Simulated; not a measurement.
## AgF (model cell, started as wurtzite), mode at Γ of 44.9i cm⁻¹, pattern of space group no. 164: energy from the parent against largest atomic shift, fitted and tested on a withheld row

System: AgF (model cell, started as wurtzite), mode at Γ of 44.9i cm⁻¹, pattern of space group no. 164, 2 Ag and 2 F in the cell. Cell as run: a = 4.014, b = 4.014, c = 4.709 Å, angles 90.0, 90.0, 120.0°, 4 atoms. From the study “AgF (model cell, started as wurtzite): a soft mode frozen in”.

Method: DFT LDA, scalar-relativistic, plane waves, PAW. Settings shared by all rows: cutoff 420 eV, 12×12×8 k-mesh, Methfessel-Paxton occupations, smearing width 0.15 eV. Each path keeps the symmetry of its pattern, so a lower phase may lie along a pattern not tried. The q mesh stands for a supercell only 8.0 Å across, so branches between the solved wavevectors are rough. The starting cell was built on a prototype and not taken from a measurement, so the phase need not exist.

Computed values, one withheld:

| largest atomic shift (Å) | energy from the parent (meV/atom) |
| --- | --- |
| 0 | 0.00 |
| 0.04 | -0.29 |
| 0.08 | -1.09 |
| 0.14 | -2.91 |
| 0.22 | -5.24 |
| 0.32 | ? |
| 0.45 | 22.37 |

What energy from the parent should the row at largest atomic shift = 0.32 Å hold? Fit a suitable law to the other rows.

**Law.** Measured from the parent, where it is zero, the energy is expanded in even powers of the amplitude, as for a mode whose two signs are alike. In symbols, E = c2 u² + c4 u⁴ + c6 u⁶, with energy from the parent in meV/atom.

**Fit.** Least squares on 5 rows gives c2 = -176.712, c4 = 1413.85 and c6 = 21.3684.

| largest atomic shift (Å) | computed | fit | computed − fit |
| --- | --- | --- | --- |
| 0.04 | -0.29 | -0.279 | -0.011 |
| 0.08 | -1.09 | -1.073 | -0.017 |
| 0.14 | -2.91 | -2.920 | 0.010 |
| 0.22 | -5.24 | -5.238 | -0.002 |
| 0.45 | 22.37 | 22.370 | 0.000 |

The quadratic term is negative, so the parent is unstable along this mode; the fit's minimum lies at u = 0.25 Å, 5.52 meV/atom down.

**Prediction.** At largest atomic shift = 0.32 Å the law predicts -3.247 meV/atom. The computed value is -3.50 meV/atom, 0.253 below the prediction. The row lies between fitted rows, so this is an interpolation. The miss is 25 times the rms residual of the fit, 0.010.

Measured cost of this study's runs, whether or not they are used above (LDA, AgF, 4 atoms, cutoff 420 eV), all on 4 threads of Arm Neoverse N1, shared host:

| run | k-mesh | q-mesh | runs | wall time |
| --- | --- | --- | --- | --- |
| SCF | 6×6×4 | – | 1 | 2.1 s |
| cell relaxation | 12×12×6 | – | 1 | 2.6 min |
| cell relaxation | 12×12×8 | – | 2 | 13 to 25 s each |
| SCF | 12×12×8 | – | 8 | 4.9 to 8.2 s each |
| DFPT phonons | 12×12×8 | – | 1 | 2.5 min |
| DFPT phonons | 12×12×8 | 2×2×2 | 1 | 10 min |

[Hosts, paths, dates, database ids (printed as entryN), source tags and the programs' standing remarks are cut or masked in the printed files.]
